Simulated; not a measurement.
### The 1T-CrO2 bilayer (AA) between two gates

The cell holds 6 atoms: 4 O and 2 Cr. Its edges and angles: a = 2.881 Å, b = 2.881 Å, c = 43.645 Å, α = 90.0°, β = 90.0°, γ = 120.0°. Regions: layer 1: 1T-CrO2, 3 atoms (2 O and 1 Cr); layer 2: 1T-CrO2, 3 atoms (2 O and 1 Cr). Vacuum lies along c.

```xyz
6
Lattice="2.8814 0.0000 0.0000 -1.4407 2.4954 0.0000 0.0000 0.0000 43.6454" Properties=species:S:1:pos:R:3
O     1.4407    0.8318   18.6000
Cr    0.0000    0.0000   19.5529
O     0.0000    1.6636   20.5041
O     1.4407    0.8318   23.1413
Cr    0.0000    0.0000   24.0925
O     0.0000    1.6636   25.0454
```

```
method                                   : plane-wave DFT, PBE-D3(BJ), built-in PAW (and 1 further level or step)
program                                  : unnamed code
settings of one run                      : cutoff 420 eV, 30×30×1 k-mesh, Fermi-Dirac occupations, smearing width 0.02585 eV, collinear spin, 2 layers, stack 1T-CrO2 bilayer (AA), gates two, opposite, displacement field 0, PAW set soft 2, distance from the layer to a gate 4 Å, starting moments -0.05 1.74 -0.05 -0.05 1.74 -0.05 μB
cost                                     : 9 runs, 7.8 min in all on 4 threads of Intel Xeon 6975P-C (Granite Rapids), shared host (the runs of this entry)
notes                                    : The run is spin-polarised, with a total moment of 4.00 μB a cell (absolute 4.47). The program’s warnings: stability check not made and xc potential rough in thin density.
gap with uncharged gates                 : none
electrostatic distance between the gates : 6.92 Å
geometric distance between the gates     : 14.4 Å
gap at 5.43 V/nm                         : none
```

The stack has no gap, with or without a field of 5.4 V/nm. The layers screen the field: the voltage is that of a vacuum gap 7.5 Å narrower than the real distance.

[Logs are printed without paths, hosts, clocks, repeated set-up lines and the standing remarks that a program may print on its own settings, such as how far it seeks lower states.]

[Hosts, paths, dates, database ids (printed as entryN), source tags and the programs' standing remarks are cut or masked in the printed files.]

[Maps of the electrostatic potential energy from the program leave out the sawtooth potential of an applied field or a dipole correction, so their vacuum need not be flat; planar profiles and work functions include it.]
